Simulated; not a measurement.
# Calculated records

### SnI2 (1T monolayer): spin-orbit coupling beyond the local functionals

The cell holds 3 atoms: 1 Sn and 2 I. Its edges and angles: a = 4.575 Å, b = 4.575 Å, c = 30.510 Å, α = 90.0°, β = 90.0°, γ = 120.0°. Vacuum lies along c.

```
Sn I
1.0
     4.57545    0.00000    0.00000
    -2.28773    3.96246    0.00000
     0.00000    0.00000   30.50979
Sn I
1 2
Direct
  0.00000 0.00000 0.29499
  0.33333 0.66667 0.35548
  0.66667 0.33333 0.23449
```

| Item | Value |
| --- | --- |
| method | DFT, HSE06 with spin-orbit coupling, plane waves, PAW (and 1 further level or step) |
| program | unnamed code |
| settings of one run | cutoff 420 eV, 6×6×1 k-mesh, default PAW |
| cost | 2 runs, 6.4 min in all on 1 × NVIDIA H100 80GB HBM3 (shared by 6 runs) with 3 threads of AMD EPYC 7R13 (Zen 3), shared host (the runs of this entry) |
| notes | The structure was relaxed with PBE. |
| HSE06 | 2.70 eV |
| HSE06+SOC | 2.53 eV |

Spin-orbit coupling changes the gap by −0.17 eV and the least direct gap by −0.25 eV.

[Paths, hosts, dates, memory and timing lines, banners, echoed tables and standing remarks are left out of the program output.]

[Logs are printed without paths, hosts, clocks, repeated set-up lines and the standing remarks that a program may print on its own settings, such as how far it seeks lower states.]

[Runs of the session that timed out or met a known fault of the program may be left out.]

[Cells called generated may have been cut or substituted from an entry of the Crystallography Open Database or the Materials Project.]

[Hosts, paths, dates, database ids (printed as entryN), source tags and the programs' standing remarks are cut or masked in the printed files.]
